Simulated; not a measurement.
# Rb2NiF6 (started from the K2PtCl6 type) (Fm-3m): Hubbard U and Hund's J by constrained RPA

Wanted: the parameters of a Hubbard-Kanamori model for Rb2NiF6 (started from the K2PtCl6 type) (Fm-3m).

Program: an electronic-structure code. Level of theory: non-magnetic LDA, then constrained RPA, plane waves, PAW. Results are calculated unless marked as measured.

Report form: the programs' logs are mostly left out.

The structure was built from a prototype and need not be the compound's stable phase.

## (1) The starting structure

It takes space group Fm-3m (No. 225, cubic). Conventional cell: a = 8.125 Å, b = 8.125 Å, c = 8.125 Å, α = 90.00°, β = 90.00°, γ = 90.00°. Nearest to Rb lie 12 F at 2.89 Å. Nearest to Ni lie 6 F at 1.76 Å. F has 1 Ni at 1.76 Å and 4 Rb at 2.89 Å nearest. Farther neighbours and most contacts between anions are not listed.

The structure was relaxed with LDA. The structure type comes from a generator and need not be one that this composition takes. The structure was generated from a model, not taken from a measurement. The runs that relaxed it are not among those shown. The program's search for lower electronic states was switched off, so nothing shows that the state found is the lowest. The default PAW set here is soft_2. Its files were made with PBE.

## (2) LDA bands and orbital weights

This step: DFT, LDA, plane waves, PAW.

input.yaml

```yaml
crystal:
  lattice:
    - [4.06270793, 4.06270793, 0.0]
    - [0.0, 4.06270793, 4.06270793]
    - [4.06270793, 0.0, 4.06270793]
  atoms:
    - { symbol: Rb, position: [0.25, 0.25, 0.25] }
    - { symbol: Rb, position: [0.75, 0.75, 0.75] }
    - { symbol: Ni, position: [0.0, 0.0, 0.0] }
    - { symbol: F, position: [0.217043658, 0.217043658, 0.782956342] }
    - { symbol: F, position: [0.782956342, 0.782956342, 0.217043658] }
    - { symbol: F, position: [0.217043658, 0.782956342, 0.217043658] }
    - { symbol: F, position: [0.782956342, 0.217043658, 0.782956342] }
    - { symbol: F, position: [0.782956342, 0.217043658, 0.217043658] }
    - { symbol: F, position: [0.217043658, 0.782956342, 0.782956342] }
kpoints:
  mp_grid: { grid: [8, 8, 8] }
  band_path:
    path:
      - [[0.0, 0.0, 0.0], [0.5, 0.0, 0.5], [0.625, 0.25, 0.625]]
      - [[0.375, 0.375, 0.75], [0.0, 0.0, 0.0], [0.5, 0.5, 0.5], [0.5, 0.25, 0.75], [0.5, 0.0, 0.5]]
    npoints: 10
hamiltonian:
  xc: lda
scf:
  occupations: { method: gaussian, width: 0.08 }
  n_extra_bands: 19
  max_iter: 150
  lower_state_search: "off"
output:
  eigenvalues: true
  forces: true
  stress: true
  fatbands: true
  write_density: true
  write_potential: true
  elf: true
  volumetric_format: npy
```

On the command line:

```
$ dft run input.yaml --threads 4 --pin off --max-ram 14745MiB --backend cpu --events-out ev --progress --plain --runs-dir out
```

Run time: 11 s. Hardware: 4 threads of Arm Neoverse V1, shared host; peak memory 0.63 GiB.

This step gave:

```
pressure             : -0.02083 GPa
filled bands         : 39
gap                  : 1.738 eV
valence top at       : X
conduction bottom at : X
least direct gap     : 1.738 eV
```

The gap is direct, at (0.500, 0.000, 0.500).

The electronic bands at the labelled points (eV, zero at the Fermi level):

```
    point  band 36  band 37  band 38  band 39  band 40  band 41  band 42
        Γ    -1.64    -0.88    -0.88    -0.88     1.23     1.23     6.49
  halfway    -1.65    -1.02    -0.88    -0.88     1.06     1.23     7.44
        X    -1.65    -1.15    -0.87    -0.87     0.86     1.24     8.73
  halfway    -1.67    -1.13    -0.89    -0.88     0.89     1.22     8.84
        U    -1.70    -1.07    -0.93    -0.89     0.95     1.18     9.12
jump to K    -1.70    -1.07    -0.93    -0.89     0.95     1.18     9.12
  halfway    -1.71    -0.97    -0.91    -0.90     1.14     1.17     7.55
        Γ    -1.64    -0.88    -0.88    -0.88     1.23     1.23     6.49
  halfway    -1.69    -0.96    -0.89    -0.89     1.18     1.18     7.23
        L    -1.75    -1.04    -0.90    -0.90     1.12     1.12     8.48
  halfway    -1.76    -1.02    -0.95    -0.89     1.04     1.14     8.77
        W    -1.77    -1.00    -1.00    -0.88     0.96     1.16     9.23
  halfway    -1.68    -1.11    -0.91    -0.88     0.91     1.21     8.94
        X    -1.65    -1.15    -0.87    -0.87     0.86     1.24     8.73
```

Of the projections kept (Ni 3d, F 2p), the largest for each band there; the rest of the weight can lie on other orbitals:

```
point    band 36     band 37     band 38     band 39     band 40    band 41    band 42
    Γ  F 2p 1.00  Ni 3d 0.52  Ni 3d 0.52  Ni 3d 0.52   F 2p 0.52  F 2p 0.52          -
    X  F 2p 1.00  Ni 3d 0.61  Ni 3d 0.54  Ni 3d 0.54  Ni 3d 0.49  F 2p 0.53  F 2p 0.07
    U  F 2p 0.99  Ni 3d 0.58  Ni 3d 0.55  Ni 3d 0.54   F 2p 0.49  F 2p 0.52  F 2p 0.02
    K  F 2p 0.99  Ni 3d 0.58  Ni 3d 0.55  Ni 3d 0.54   F 2p 0.49  F 2p 0.52  F 2p 0.02
    Γ  F 2p 1.00  Ni 3d 0.52  Ni 3d 0.52  Ni 3d 0.52   F 2p 0.52  F 2p 0.52          -
    L  F 2p 1.00  Ni 3d 0.59  Ni 3d 0.53  Ni 3d 0.53   F 2p 0.51  F 2p 0.51  F 2p 0.04
```

ELF in the ac plane of the conventional cell at fractional y = 0.000, with atoms of Ni and F within 0.2 Å of it. It is the smooth field of the valence electrons, not physical close to the nuclei.

Ten even steps from '_' (0.00) to '@' (0.81), each cell a mean:
```
**==::##%%%%@@##--__________..++@@@@%%%%==::++
::::..++@@@@@@++..____________--##@@@@##::::::
++--....==**++::______....____..--**++::..::==
%%%%++..__..______::==++++--..____....__::##%%
**@@%%--________..**%%@@%%##--________..++@@%%
%%@@%%--________--%%@@%%@@@@**..______..**@@@@
@@%%**..________--%%@@**%%@@++..________--##@@
++==::______..__..++%%%%%%##::__....____..--++
..______::++**==....==++==::..::++**--..____..
______..++@@@@%%++..::::::..::##@@@@##--______
______--##@@%%%%##::==**++::==%%%%@@%%++..____
______--##@@######::==##**::++%%**%%@@++..____
______::**@@@@@@**::--====::==%%@@@@%%==______
________==##%%##--..::::::....++%%%%**::______
--::____..::--::__--**####++....----..____..--
##**==__________::##@@##%%%%==__________::++##
@@@@##::________--%%@@##%%@@**..________++@@@@
##@@%%--________::##@@@@@@@@++________..**@@%%
##@@##::________..==**####++::__________==@@%%
##**--__::--::______::----..____..----....++##
::::..--##%%##==______________::**%%%%++....::
==--::**@@@@@@**::____________==%%@@@@%%--::==
##==::######@@##--__________..++@@%%**%%++::**
```
Columns run along a (8.1 Å), rows up along c (8.1 Å), edges of the conventional cell, whose origin can differ from the input's. Atoms in or near the plane, at fractional coordinates: Ni at (0.00, 0.00), Ni at (0.50, 0.50), F at (0.22, 0.00), F at (0.72, 0.50), F at (0.28, 0.50), F at (0.78, 0.00), F at (0.00, 0.22), F at (0.50, 0.72), F at (0.00, 0.78), F at (0.50, 0.28).

Electrostatic potential energy in the ac plane of the conventional cell at fractional y = 0.000, with atoms of Ni and F within 0.2 Å of it. With pseudopotentials it is smooth inside the atoms' cores, unlike the true potential.

Ten even steps from '_' (-51 eV) to '@' (11 eV), each cell a mean:
```
____++**::::==@@@@@@@@@@@@@@@@@@##::..--##::__
..==%%%%****%%@@@@@@@@@@@@@@@@@@@@##**%%%%**::
**%%@@@@@@@@@@@@@@@@@@@@@@@@@@@@@@@@@@@@@@%%##
::++@@@@@@@@@@@@@@@@@@@@@@@@@@@@@@@@@@@@@@%%--
..--%%@@@@@@@@@@@@@@%%**##@@@@@@@@@@@@@@@@**..
::==@@@@@@@@@@@@@@@@==::::##@@@@@@@@@@@@@@##::
**%%@@@@@@@@@@@@@@%%--..::**@@@@@@@@@@@@@@@@##
@@@@@@@@@@@@@@@@@@@@++::--%%@@@@@@@@@@@@@@@@@@
@@@@@@@@@@@@@@@@@@@@%%**##%%@@@@@@@@@@@@@@@@@@
@@@@@@@@@@%%**##%%%%==::--**%%%%**##@@@@@@@@@@
@@@@@@@@@@==::::**++______--##--::::##@@@@@@@@
@@@@@@@@%%--....++==______::**::..::**@@@@@@@@
@@@@@@@@@@**--==##**::____==%%++--==%%@@@@@@@@
@@@@@@@@@@@@%%@@@@%%**==++%%@@@@%%@@@@@@@@@@@@
@@@@@@@@@@@@@@@@@@@@##++**%%@@@@@@@@@@@@@@@@@@
%%@@@@@@@@@@@@@@@@@@==..::##@@@@@@@@@@@@@@@@@@
--**@@@@@@@@@@@@@@%%--..::**@@@@@@@@@@@@@@%%==
..--%%@@@@@@@@@@@@@@**--==%%@@@@@@@@@@@@@@**::
..==@@@@@@@@@@@@@@@@@@%%@@@@@@@@@@@@@@@@@@**::
++##@@@@@@@@@@@@@@@@@@@@@@@@@@@@@@@@@@@@@@%%**
++**%%@@@@%%@@@@@@@@@@@@@@@@@@@@@@@@%%@@@@%%++
__::**##==--**@@@@@@@@@@@@@@@@@@%%==--++%%==__
____++++....--%%@@@@@@@@@@@@@@@@**::..::**..__
```
Columns run along a (8.1 Å; values clipped at the 3rd and 97th percentile), rows up along c (8.1 Å), edges of the conventional cell, whose origin can differ from the input's. Atoms in or near the plane, at fractional coordinates: Ni at (0.00, 0.00), Ni at (0.50, 0.50), F at (0.22, 0.00), F at (0.72, 0.50), F at (0.28, 0.50), F at (0.78, 0.00), F at (0.00, 0.22), F at (0.50, 0.72), F at (0.00, 0.78), F at (0.50, 0.28).

## (3) Constrained RPA: Ni eg, bands c1 to c2, 4×4×4 mesh, medium accuracy

Constrained RPA screens the interaction with every transition except those inside the target bands, which a later many-body model would treat itself.

This step: constrained RPA on LDA, plane waves, PAW.

input.yaml, the sections that differ from step 2:

```yaml
kpoints:
  mp_grid: { grid: [8, 8, 8] }
output:
  crpa:
    kmesh: [4, 4, 4]
    target_bands: [c1, c2]
    projections: [{ species: Ni, l: d, shell: 3, orbitals: [dz2, dx2-y2] }]
  local_orbitals:
    kmesh: [8, 8, 8]
    orbitals: [{ species: Ni, l: d, shell: 3, orbitals: [dz2, dx2-y2] }]
    window: { bands: [c1, c2] }
    seedname: lo
# crystal, hamiltonian, scf: as in step 2
```

Wall time 87 s (4 threads); peak memory 1.1 GiB; 5.6 min of CPU time.

This step gave:

| Item | Value |
| --- | --- |
| U | 5.367 eV |
| U prime (inter-orbital) | 4.407 eV |
| J | 0.4801 eV |
| bare V | 15.85 eV |
| bare J | 0.8376 eV |
| stated bound on U | 0.008012 eV |
| U over bare V | 0.3385 |
| electrons in the window | 0 |
| head of the constrained inverse dielectric matrix | 0.4194 |
| least eigenvalue of the projection's overlap | 0.4566 |
| target functions | 2 |
| bands in the sums | 82 |
| r.m.s. miss of the model bands | 6.65e-5 eV |
| width of the target bands | 0.3727 eV |
| weight of the projected orbitals in the window | 0.4680 |

On the Ni eg shell, screening brings the on-site interaction from 15.9 eV down to U = 5.37 eV.

Kanamori averages over each shell's functions. Crpa shells, by row:

```
site  element  shell  orbitals  U (eV)  U' (eV)  J (eV)  bare V (eV)  bare V' (eV)  bare J (eV)  bound on U (eV)
   3       Ni     3D         2   5.367    4.407  0.4801        15.85         14.18       0.8376         0.008012
```

Density-density elements U_iijj, eV. U matrix, by row:

```
   orbital  Ni3 dz2  Ni3 dx2-y2
   Ni3 dz2    5.367       4.407
Ni3 dx2-y2    4.407       5.367
```

Exchange elements U_ijji, eV. J matrix, by row:

```
   orbital  Ni3 dz2  Ni3 dx2-y2
   Ni3 dz2        -        0.48
Ni3 dx2-y2     0.48           -
```

Projected local orbitals of the target window. Electronic bands along the path, in eV, zero at the Fermi level; # counts the bands kept:

```
    point    #1    #2
        Γ  1.23  1.23
  halfway  1.06  1.23
        X  0.86  1.24
  halfway  0.89  1.22
        U  0.95  1.18
jump to K  0.95  1.18
  halfway  1.14  1.17
        Γ  1.23  1.23
  halfway  1.18  1.18
        L  1.12  1.12
  halfway  1.04  1.14
        W  0.96  1.16
  halfway  0.91  1.21
        X  0.86  1.24
```

The same for Kohn-Sham, solved directly:

```
point    #1    #2
    Γ  1.23  1.23
    X  0.86  1.24
    U  0.95  1.18
    K  0.95  1.18
    Γ  1.23  1.23
    L  1.12  1.12
    W  0.96  1.16
    X  0.86  1.24
```

Onsite levels, by row:

```
   orbital  level less Fermi level (eV)
   Ni3 dz2                         1.11
Ni3 dx2-y2                         1.11
```

Largest distinct elements between sites. Hoppings, by row:

```
      from          to     cell  distance (Å)    t (eV)
Ni3 dx2-y2  Ni3 dx2-y2   -1 0 0         5.746    0.0344
   Ni3 dz2     Ni3 dz2   1 -1 0         5.746    0.0228
Ni3 dx2-y2     Ni3 dz2   -1 0 1         5.746    0.0201
   Ni3 dz2     Ni3 dz2    1 0 0         5.746   -0.0121
   Ni3 dz2     Ni3 dz2   -1 1 1         8.125   -0.0043
Ni3 dx2-y2  Ni3 dx2-y2  -1 1 -1         8.125   -0.0034
   Ni3 dz2  Ni3 dx2-y2   1 1 -1         8.125   -0.0017
   Ni3 dz2     Ni3 dz2  -1 -1 1         8.125   -0.0014
Ni3 dx2-y2  Ni3 dx2-y2   -1 1 0         5.746  -5.00e-4
Ni3 dx2-y2  Ni3 dx2-y2   -1 1 1         8.125  -4.00e-4
Ni3 dx2-y2  Ni3 dx2-y2    0 1 1         9.952   2.00e-4
Ni3 dx2-y2  Ni3 dx2-y2   -2 0 0         11.49   1.00e-4
```

## (4) Constrained RPA: Ni t2g, bands v3 to v1, 4×4×4 mesh, medium accuracy

input.yaml: that of step 3 with these lines changed.

```diff
@@ -27,8 +27,8 @@
     kmesh: [4, 4, 4]
-    target_bands: [c1, c2]
-    projections: [{ species: Ni, l: d, shell: 3, orbitals: [dz2, dx2-y2] }]
+    target_bands: [v3, v1]
+    projections: [{ species: Ni, l: d, shell: 3, orbitals: [dxz, dyz, dxy] }]
   local_orbitals:
     kmesh: [8, 8, 8]
-    orbitals: [{ species: Ni, l: d, shell: 3, orbitals: [dz2, dx2-y2] }]
-    window: { bands: [c1, c2] }
+    orbitals: [{ species: Ni, l: d, shell: 3, orbitals: [dxz, dyz, dxy] }]
+    window: { bands: [v3, v1] }
     seedname: lo
```

The job ended after 2.2 min (4 threads; peak memory 0.99 GiB; 8.7 min of CPU time).

This step gave:

```
U                                                 : 5.446 eV
U prime (inter-orbital)                           : 4.548 eV
J                                                 : 0.3485 eV
bare V                                            : 15.90 eV
bare J                                            : 0.4523 eV
stated bound on U                                 : 0.009029 eV
U over bare V                                     : 0.3424
electrons in the window                           : 6
head of the constrained inverse dielectric matrix : 0.4194
least eigenvalue of the projection's overlap      : 0.5176
target functions                                  : 3
bands in the sums                                 : 78
r.m.s. miss of the model bands                    : 3.24e-5 eV
width of the target bands                         : 0.2792 eV
weight of the projected orbitals in the window    : 0.5490
```

On the Ni t2g shell, screening brings the on-site interaction from 15.9 eV down to U = 5.45 eV.

Kanamori averages over each shell's functions. Crpa shells, by row:

```
site  element  shell  orbitals  U (eV)  U' (eV)  J (eV)  bare V (eV)  bare V' (eV)  bare J (eV)  bound on U (eV)
   3       Ni     3D         3   5.446    4.548  0.3485         15.9         14.61       0.4523         0.009029
```

Density-density elements U_iijj, eV. U matrix, by row:

```
orbital  Ni3 dxz  Ni3 dyz  Ni3 dxy
Ni3 dxz    5.446    4.548    4.548
Ni3 dyz    4.548    5.446    4.548
Ni3 dxy    4.548    4.548    5.446
```

Exchange elements U_ijji, eV. J matrix, by row:

```
orbital  Ni3 dxz  Ni3 dyz  Ni3 dxy
Ni3 dxz        -    0.348    0.348
Ni3 dyz    0.348        -    0.348
Ni3 dxy    0.348    0.348        -
```

Projected local orbitals of the target window. Electronic bands along the path, in eV, zero at the Fermi level; # counts the bands kept:

```
    point     #1     #2     #3
        Γ  -0.88  -0.88  -0.88
  halfway  -1.02  -0.88  -0.88
        X  -1.15  -0.87  -0.87
  halfway  -1.13  -0.89  -0.88
        U  -1.07  -0.93  -0.89
jump to K  -1.07  -0.93  -0.89
  halfway  -0.97  -0.91  -0.90
        Γ  -0.88  -0.88  -0.88
  halfway  -0.96  -0.89  -0.89
        L  -1.04  -0.90  -0.90
  halfway  -1.02  -0.95  -0.89
        W  -1.00  -1.00  -0.88
  halfway  -1.11  -0.91  -0.88
        X  -1.15  -0.87  -0.87
```

The same for Kohn-Sham, solved directly:

```
point     #1     #2     #3
    Γ  -0.88  -0.88  -0.88
    X  -1.15  -0.87  -0.87
    U  -1.07  -0.93  -0.89
    K  -1.07  -0.93  -0.89
    Γ  -0.88  -0.88  -0.88
    L  -1.04  -0.90  -0.90
    W  -1.00  -1.00  -0.88
    X  -1.15  -0.87  -0.87
```

Onsite levels, by row:

```
orbital  level less Fermi level (eV)
Ni3 dxz                      -0.9442
Ni3 dyz                      -0.9442
Ni3 dxy                      -0.9442
```

(Part 1 of 2 ends here.)

[Paths, hosts, dates, memory and timing lines, banners, echoed tables and standing remarks are left out of the program output.]

[Logs are printed without paths, hosts, clocks, repeated set-up lines and the standing remarks that a program may print on its own settings, such as how far it seeks lower states.]

[Runs of the session that timed out or met a known fault of the program may be left out.]

[Hosts, paths, dates, database ids (printed as entryN), source tags and the programs' standing remarks are cut or masked in the printed files.]
